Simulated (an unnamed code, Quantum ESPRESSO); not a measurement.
# Work function of Be(0001), 6 layers, part 2 of 5

Wanted: work functions and the surface dipole of Be(0001), 6 layers at several levels, with their cost.

Quantum ESPRESSO 7.5; plane-wave DFT, PBE, GBRV ultrasoft pseudopotentials; geometry and cross-check by the unnamed code with PAW datasets.

So far. Step 2 (Geometry from the unnamed code):  Held were the atoms numbered 3 and 4; the forces quoted are those on the free ones.

**3. Ground state**

One self-consistent run gives the Fermi level and the density from which pp.x builds the potential.

Level of this step: plane-wave DFT, PBE, GBRV ultrasoft pseudopotentials (Quantum ESPRESSO 7.5).

File scf.in:

```
&control
  prefix = 'scf'
  outdir = './out'
  pseudo_dir = './pseudo'
  calculation = 'scf'
  tprnfor = .true.
/
&system
  ibrav = 0
  nat = 6
  ntyp = 1
  ecutwfc = 40
  ecutrho = 200
  occupations = 'smearing'
  smearing = 'mv'
  degauss = 0.02
/
&electrons
  conv_thr = 1e-07
  mixing_beta = 0.4
  electron_maxstep = 120
  mixing_mode = 'local-TF'
/
ATOMIC_SPECIES
  Be  9.0122  be_pbe_v1.4.uspp.F.UPF
CELL_PARAMETERS angstrom
  2.29000000001942 0.00000000000000 0.00000000000000
  1.14500000000971 1.98319817468318 0.00000000000000
  0.00000000000000 0.00000000000000 24.97107500000000
ATOMIC_POSITIONS crystal
  Be  0.666666666667 0.666666666667 0.319480083212
  Be  -0.000000000000 0.000000000000 0.392531138525
  Be  0.666666666667 0.666666666667 0.464074133800
  Be  0.000000000000 0.000000000000 0.535925866200
  Be  0.666666666667 0.666666666667 0.607468238368
  Be  -0.000000000000 0.000000000000 0.680520094313
K_POINTS automatic
  12 12 1 0 0 0
```

The run is started by

```
> OMP_NUM_THREADS=1 mpirun -n 2 pw.x -nk 2 -in scf.in > scf.out
```

The program printed:

```text
Program PWSCF v.7.5 starts
[citation notice left out]

     Parallel version (MPI & OpenMP), running on       2 processor cores
     Number of MPI processes:                 2
     Threads/MPI process:                     1

     MPI processes distributed on     1 nodes
[...]
Current dimensions of program PWSCF are:
     Max number of different atomic species (ntypx) = 10
     Max number of k-points (npk) =  40000
     Max angular momentum in pseudopotentials (lmaxx) =  4
     Message from routine setup:
     using ibrav=0 with symmetry is DISCOURAGED, use correct ibrav instead

     K-points division:     npool     =       2
     Subspace diagonalization in iterative solution of the eigenvalue problem:
     a serial algorithm will be used

     G-vector sticks info
     --------------------
     sticks:   dense  smooth     PW     G-vecs:    dense   smooth      PW
     Sum         253     199     73                36549    26043    5283

     Using Slab Decomposition

     bravais-lattice index     =            0
     lattice parameter (alat)  =       4.3275  a.u.
     unit-cell volume          =     765.3066 (a.u.)^3
     number of atoms/cell      =            6
     number of atomic types    =            1
     number of electrons       =        24.00
     number of Kohn-Sham states=           16
     kinetic-energy cutoff     =      40.0000  Ry
     charge density cutoff     =     200.0000  Ry
     scf convergence threshold =      1.0E-07
     mixing beta               =       0.4000
     number of iterations used =            8  local-TF  mixing
     Exchange-correlation=  SLA  PW   PBX  PBC
                           (   1   4   3   4   0   0   0)

     celldm(1)=   4.327473  celldm(2)=   0.000000  celldm(3)=   0.000000
     celldm(4)=   0.000000  celldm(5)=   0.000000  celldm(6)=   0.000000

     crystal axes: (cart. coord. in units of alat)
               a(1) = (   1.000000   0.000000   0.000000 )
               a(2) = (   0.500000   0.866025   0.000000 )
               a(3) = (   0.000000   0.000000  10.904400 )

     reciprocal axes: (cart. coord. in units 2 pi/alat)
               b(1) = (  1.000000 -0.577350  0.000000 )
               b(2) = (  0.000000  1.154701  0.000000 )
               b(3) = (  0.000000  0.000000  0.091706 )

     PseudoPot. # 1 for Be read from file:
     ./pseudo/be_pbe_v1.4.uspp.F.UPF
     Pseudo is Ultrasoft, Zval =  4.0
     Generated by new atomic code, or converted to UPF format
     Using radial grid of  769 points,  6 beta functions with:
                l(1) =   0
                l(2) =   0
                l(3) =   0
                l(4) =   1
                l(5) =   1
                l(6) =   2
     Q(r) pseudized with 10 coefficients,  rinner =    1.000   1.000   1.000
                                                       1.000   1.000

     atomic species   valence    mass     pseudopotential
     Be                4.00     9.01220     Be( 1.00)

     12 Sym. Ops., with inversion, found ( 6 have fractional translation)

   Cartesian axes

     site n.     atom                  positions (alat units)
         1        Be     tau(   1) = (   1.0000000   0.5773503   3.4837385  )
         2        Be     tau(   2) = (   0.0000000   0.0000000   4.2803164  )
         3        Be     tau(   3) = (   1.0000000   0.5773503   5.0604498  )
         4        Be     tau(   4) = (   0.0000000   0.0000000   5.8439498  )
         5        Be     tau(   5) = (   1.0000000   0.5773503   6.6240764  )
         6        Be     tau(   6) = (   0.0000000   0.0000000   7.4206630  )

     number of k points=    19  Marzari-Vanderbilt smearing, width (Ry)=  0.0200
                       cart. coord. in units 2pi/alat
        k(    1) = (   0.0000000   0.0000000   0.0000000), wk =   0.0138889
        k(    2) = (   0.0000000   0.0962250   0.0000000), wk =   0.0833333
        k(    3) = (   0.0000000   0.1924501   0.0000000), wk =   0.0833333
        k(    4) = (   0.0000000   0.2886751   0.0000000), wk =   0.0833333
        k(    5) = (   0.0000000   0.3849002   0.0000000), wk =   0.0833333
        k(    6) = (   0.0000000   0.4811252   0.0000000), wk =   0.0833333
        k(    7) = (   0.0000000  -0.5773503   0.0000000), wk =   0.0416667
        k(    8) = (   0.0833333   0.1443376   0.0000000), wk =   0.0833333
        k(    9) = (   0.0833333   0.2405626   0.0000000), wk =   0.1666667
        k(   10) = (   0.0833333   0.3367877   0.0000000), wk =   0.1666667
[...]
k(   19) = (   0.3333333  -0.5773503   0.0000000), wk =   0.0277778

     Dense  grid:    36549 G-vectors     FFT dimensions: (  24,  24, 216)

     Smooth grid:    26043 G-vectors     FFT dimensions: (  18,  18, 192)

     Initial potential from superposition of free atoms

     starting charge      23.9991, renormalised to      24.0000

     negative rho (up, down):  8.237E-05 0.000E+00
     Starting wfcs are   30 randomized atomic wfcs

     Self-consistent Calculation

     iteration #  1     ecut=    40.00 Ry     beta= 0.40
     Davidson diagonalization with overlap
     ethr =  1.00E-02,  avg # of iterations =  2.3

     negative rho (up, down):  4.377E-07 0.000E+00

     total energy              =    -169.42700738 Ry
     estimated scf accuracy    <       0.32895443 Ry

     iteration #  2     ecut=    40.00 Ry     beta= 0.40
[...]
negative rho (up, down):  1.402E-07 0.000E+00

[...]
total energy              =    -169.38114184 Ry
     estimated scf accuracy    <       0.21564426 Ry

     iteration #  3     ecut=    40.00 Ry     beta= 0.40
[...]
total energy              =    -169.40370635 Ry
     estimated scf accuracy    <       0.01724783 Ry

     iteration #  4     ecut=    40.00 Ry     beta= 0.40
[...]
negative rho (up, down):  3.413E-07 0.000E+00

[...]
total energy              =    -169.40138428 Ry
     estimated scf accuracy    <       0.01231457 Ry

     iteration #  5     ecut=    40.00 Ry     beta= 0.40
[...]
total energy              =    -169.40179087 Ry
     estimated scf accuracy    <       0.01172217 Ry

     iteration #  6     ecut=    40.00 Ry     beta= 0.40
[...]
negative rho (up, down):  5.863E-03 0.000E+00

[...]
total energy              =    -169.39987628 Ry
     estimated scf accuracy    <       0.00735522 Ry

     iteration #  7     ecut=    40.00 Ry     beta= 0.40
[...]
negative rho (up, down):  6.175E-03 0.000E+00

[...]
total energy              =    -169.40109121 Ry
     estimated scf accuracy    <       0.00193716 Ry

     iteration #  8     ecut=    40.00 Ry     beta= 0.40
[...]
negative rho (up, down):  7.541E-03 0.000E+00

[...]
total energy              =    -169.39981540 Ry
     estimated scf accuracy    <       0.00349400 Ry

     iteration #  9     ecut=    40.00 Ry     beta= 0.40
[...]
c_bands:  1 eigenvalues not converged
[...]
negative rho (up, down):  5.504E-03 0.000E+00

[...]
total energy              =    -169.40070507 Ry
     estimated scf accuracy    <       0.00138978 Ry

     iteration # 10     ecut=    40.00 Ry     beta= 0.40
[...]
negative rho (up, down):  1.168E-03 0.000E+00

[...]
total energy              =    -169.40041344 Ry
     estimated scf accuracy    <       0.00088604 Ry

     iteration # 11     ecut=    40.00 Ry     beta= 0.40
[...]
negative rho (up, down):  2.434E-04 0.000E+00

[...]
total energy              =    -169.40055328 Ry
     estimated scf accuracy    <       0.00001246 Ry

     iteration # 12     ecut=    40.00 Ry     beta= 0.40
[...]
negative rho (up, down):  1.190E-04 0.000E+00

[...]
total energy              =    -169.40055408 Ry
     estimated scf accuracy    <       0.00000501 Ry

     iteration # 13     ecut=    40.00 Ry     beta= 0.40
[...]
negative rho (up, down):  8.639E-05 0.000E+00

[...]
total energy              =    -169.40055405 Ry
     estimated scf accuracy    <       0.00000120 Ry

     iteration # 14     ecut=    40.00 Ry     beta= 0.40
[...]
negative rho (up, down):  8.239E-05 0.000E+00

[...]
End of self-consistent calculation

          k = 0.0000 0.0000 0.0000 (  3329 PWs)   bands (ev):

   -99.0505 -99.0378 -98.8718 -98.8713 -98.8495 -98.8484 -10.0598  -9.2583
    -8.1778  -6.7676  -5.0466  -2.3618  -1.8816   3.3657   4.8216   5.5024

          k = 0.0000 0.0962 0.0000 (  3339 PWs)   bands (ev):

   -99.0495 -99.0373 -98.8710 -98.8705 -98.8489 -98.8477  -9.8629  -9.0603
    -7.9775  -6.5637  -4.8323  -2.1501  -1.6400   3.4794   5.0397   5.7435

          k = 0.0000 0.1925 0.0000 (  3309 PWs)   bands (ev):

   -99.0465 -99.0356 -98.8685 -98.8680 -98.8469 -98.8458  -9.2720  -8.4666
    -7.3786  -5.9568  -4.1981  -1.5312  -0.9181   3.7851   5.6452   6.4608

          k = 0.0000 0.2887 0.0000 (  3284 PWs)   bands (ev):

   -99.0426 -99.0334 -98.8652 -98.8647 -98.8443 -98.8431  -8.2880  -7.4813
    -6.3907  -4.9657  -3.1801  -0.5844   0.2704   4.0644   6.2444   7.5126

          k = 0.0000 0.3849 0.0000 (  3268 PWs)   bands (ev):

   -99.0386 -99.0313 -98.8619 -98.8615 -98.8417 -98.8405  -6.9210  -6.1221
    -5.0467  -3.6534  -1.9064   0.2726   1.8504   3.6324   4.9716   6.2139

          k = 0.0000 0.4811 0.0000 (  3254 PWs)   bands (ev):

   -99.0353 -99.0302 -98.8596 -98.8591 -98.8398 -98.8386  -5.2252  -4.4660
    -3.4803  -2.2987  -1.0238  -0.5110   2.8002   3.3147   4.0505   4.4771

[...]
the Fermi energy is     0.3338 ev

!    total energy              =    -169.40055414 Ry
     estimated scf accuracy    <       0.00000005 Ry
     smearing contrib. (-TS)   =      -0.00023798 Ry
     internal energy E=F+TS    =    -169.40031616 Ry

     The total energy is F=E-TS. E is the sum of the following terms:
     one-electron contribution =   -1236.36847018 Ry
     hartree contribution      =     592.53513901 Ry
     xc contribution           =     -30.36477198 Ry
     ewald contribution        =     504.79778699 Ry

     convergence has been achieved in  14 iterations

     Forces acting on atoms (cartesian axes, Ry/au):

     atom    1 type  1   force =    -0.00000000   -0.00000000   -0.00098400
     atom    2 type  1   force =     0.00000000    0.00000000   -0.00038548
     atom    3 type  1   force =     0.00000000    0.00000000    0.00150283
     atom    4 type  1   force =     0.00000000    0.00000000   -0.00150283
     atom    5 type  1   force =    -0.00000000   -0.00000000    0.00038548
     atom    6 type  1   force =     0.00000000    0.00000000    0.00098400

     Total force =     0.002598     Total SCF correction =     0.000608
     SCF correction compared to forces is large: reduce conv_thr to get better values

[...]
=------------------------------------------------------------------------------=
   JOB DONE.
=------------------------------------------------------------------------------=
```

This step gave:

| Item | Value |
| --- | --- |
| free energy | -2304.8120 eV |
| Fermi energy | 0.3338 eV |

The run needed 14 iterations to bring the estimated error under 1e-07 Ry; the largest force on any atom, held or free, is 0.04 eV/Å.

**4. Potential by pp.x**

The vacuum level is read from the electrostatic potential (plot_num = 11), averaged over planes.

File pot.in:

```
&inputpp
  prefix = 'scf'
  outdir = './out'
  filplot = 'pot.dat'
  plot_num = 11
/
```

The run is started by

```
> OMP_NUM_THREADS=1 mpirun -n 2 pp.x -in pot.in > pot.out
```

The program printed:

```text
[banner, memory and clock lines left out]
Program POST-PROC v.7.5 starts

          URL

     ./out/scf.save/

     IMPORTANT: XC functional enforced from input :
     Exchange-correlation= PBE
                           (   1   4   3   4   0   0   0)
     Any further DFT definition will be discarded
     Please, verify this is what you really want

     negative rho (up, down):  8.239E-05 0.000E+00

     Calling punch_plot, plot_num =  11
     Writing data to file  pot.dat
     Message from routine chdens:
     namelist plot not found or invalid, exiting
```

This step gave:

* work function of the upper face: 5.416 eV
* slope of the potential above: -5.62e-5 eV/Å
* upper vacuum line continued to the top atoms, over the Fermi level: 5.416 eV
* work function of the lower face: 5.415 eV
* slope of the potential below: -2.16e-4 eV/Å
* lower vacuum line continued to the bottom atoms, over the Fermi level: 5.414 eV

The potential energy, planar mean oscillates, so the rows of the table below give means over windows of 1.79 Å about each position, cut where the curve ends. Its maxima inside the range that stand out by 2 % of the span (Å: eV): 8.9: -0.854, 10.6: -1.39, 12.5: -1.37, 14.3: -1.39, 16.1: -0.851. Its minima: 8.0: -7.11, 9.8: -7.48, 11.6: -7.71, 13.4: -7.71, 15.1: -7.48, 17.0: -7.10.

Electrostatic potential energy of an electron; zero at the Fermi level. Table of potential energy, planar mean by z; means over each step:

```tsv
z (Å)	potential energy, planar mean (eV)
0.90	5.42
2.69	5.42
4.47	5.41
6.27	4.38
8.05	-4.35
9.84	-4.86
11.63	-5.07
13.43	-5.07
15.21	-4.84
17.00	-4.24
18.79	4.59
20.59	5.41
22.38	5.42
24.16	5.42
```

Electrostatic potential energy in the ca plane at fractional y = 0.000, with atoms of Be within 0.2 Å of it. With pseudopotentials it is smooth inside the atoms' cores, unlike the true potential.

Ten even steps from '0' (-19 eV) to '9' (5 eV), each cell a mean:
```
99998777611116777750102677775020279999999999
99987667730046766763014766676301589999999999
99986446765567644676456754467655789999999999
99985335777777522577677752367777899999999999
99986346776677533676667753467766789999999999
99987667741146655664125765676412589999999999
99998777610016777751002677775010379999999999
99998887604405777750531677775052168999999999
```
Columns run along c (16.0 Å, from fractional 0.24 to 0.88 of the cell; values clipped at the 3rd and 97th percentile), rows up along a (2.3 Å). Atoms in or near the plane, at fractional coordinates: Be at (0.39, 0.00), Be at (0.54, 0.00), Be at (0.68, 0.00).

The vacuum is flat to 0.2 meV/Å, so its level is well defined. Inside the slab the curve depends on the local part of the pseudopotentials; only the vacuum level has a meaning of its own.

**5. Macroscopic average**

A running mean over one period damps the atomic wiggles and leaves the mean of this pseudopotential's potential.

File avg.in:

```
1
pot.dat
1.0
557
3
3.3905749587
```

The run is started by

```
> OMP_NUM_THREADS=1 average.x < avg.in > avg.out
```

The program printed:

```text
[banner, memory and clock lines left out]
Program AVERAGE v.7.5 starts

          URL

     Reading header from file  pot.dat
     Reading data from file  pot.dat
     Output written to file avg.dat

[...]
```

Numbers from this step:

| Item | Value |
| --- | --- |
| average.x's running mean inside the slab, on the run's own zero | -4.697 eV |
| mean potential by an exact Fourier window inside the slab, on the run's own zero | -4.695 eV |

The potential energy (planar mean) oscillates, so the rows of the table below give means over windows of 1.79 Å about each position, cut where the curve ends. Its maxima inside the range that stand out by 2 % of the span (Å: eV): 8.9: -0.850, 10.7: -1.33, 12.5: -1.38, 14.3: -1.33, 16.0: -0.875. Its minima: 8.0: -7.11, 9.8: -7.48, 11.6: -7.71, 13.4: -7.71, 15.2: -7.47, 17.0: -7.10.

Electrostatic potential energy of an electron; zero at the Fermi level; window 1.7942 Å. Potential energy against z; means over each step:

```tsv
z (Å)	planar mean (eV)	running mean (eV)
0.90	5.42	5.42
2.69	5.42	5.42
4.47	5.41	5.40
6.27	4.39	3.63
8.05	-4.36	-3.72
9.84	-4.86	-4.82
11.63	-5.07	-5.06
13.43	-5.07	-5.06
15.21	-4.83	-4.80
17.00	-4.25	-3.51
18.79	4.60	3.91
20.59	5.41	5.40
22.38	5.42	5.42
24.16	5.42	5.42
```

Where the running mean is not flat inside, average.x's window, rounded to the grid, doesn't match the spacings there.

**6. Valence density**

plot_num = 0 writes the valence density.

File rho.in:

```
&inputpp
  prefix = 'scf'
  outdir = './out'
  filplot = 'rho.dat'
  plot_num = 0
/
```

The run is started by

```
> OMP_NUM_THREADS=1 mpirun -n 2 pp.x -in rho.in > rho.out
```

The program printed:

```text
[banner, memory and clock lines left out]
Program POST-PROC v.7.5 starts

          URL

     ./out/scf.save/

     IMPORTANT: XC functional enforced from input :
     Exchange-correlation= PBE
                           (   1   4   3   4   0   0   0)
     Any further DFT definition will be discarded
     Please, verify this is what you really want

     negative rho (up, down):  8.239E-05 0.000E+00

     Calling punch_plot, plot_num =   0
     Writing data to file  rho.dat
     Message from routine chdens:
     namelist plot not found or invalid, exiting
```

Read from the output:

| Item | Value |
| --- | --- |
| electrons by integration | 24.00 e |

The valence density, planar mean oscillates, so the rows of the table below give means over windows of 1.85 Å about each position, cut where the curve ends. Its maxima inside the range that stand out by 2 % of the span (Å: e/Å³): 8.0: 1.39, 9.8: 1.37, 11.6: 1.37, 13.4: 1.37, 15.1: 1.37, 17.0: 1.39. Its minima: 8.9: 0.239, 10.6: 0.251, 12.5: 0.250, 14.3: 0.251, 16.1: 0.239.

Mean over planes. Valence density, planar mean against z; means over each step:

```tsv
z (Å)	valence density, planar mean (e/Å³)
2.78	3.1e-6
4.63	5.6e-4
6.48	0.0518
8.33	0.472
10.18	0.484
12.03	0.484
13.88	0.486
15.73	0.481
17.58	0.391
19.43	0.00647
21.28	4.2e-5
```

Valence density in the ca plane at fractional y = 0.000, with atoms of Be within 0.2 Å of it. It is the smooth field of the valence electrons, not physical close to the nuclei.

Ten steps, logarithmic in the rise over the least value, from '0' (0 e/Å³) to '9' (19 e/Å³), each cell a mean:
```
00011121127722211223762122211376110000000000
00011111112221111112222111111222110000000000
00011011111111101111111110111111110000000000
00011121111211121111211112111121110000000000
00011111111111111111111111111111110000000000
00011111112211111112221111111122110000000000
00011121126622211222652122211265110000000000
00011211139932211224982122211498110000000000
```
Columns run along c (16.0 Å, from fractional 0.24 to 0.88 of the cell), rows up along a (2.3 Å). Atoms in or near the plane, at fractional coordinates: Be at (0.39, 0.00), Be at (0.54, 0.00), Be at (0.68, 0.00).

The density integrates to 24.000 electrons, as the 24 of the input ask.

[end of part 2 of 5]

[Logs are printed without paths, hosts, clocks, repeated set-up lines and the standing remarks that a program may print on its own settings, such as how far it seeks lower states.]

[Hosts, paths, dates, database ids (printed as entryN), source tags and the programs' standing remarks are cut or masked in the printed files.]

[Maps of the electrostatic potential energy from the unnamed code leave out the sawtooth potential of an applied field or a dipole correction, so their vacuum need not be flat; planar profiles and work functions include it.]
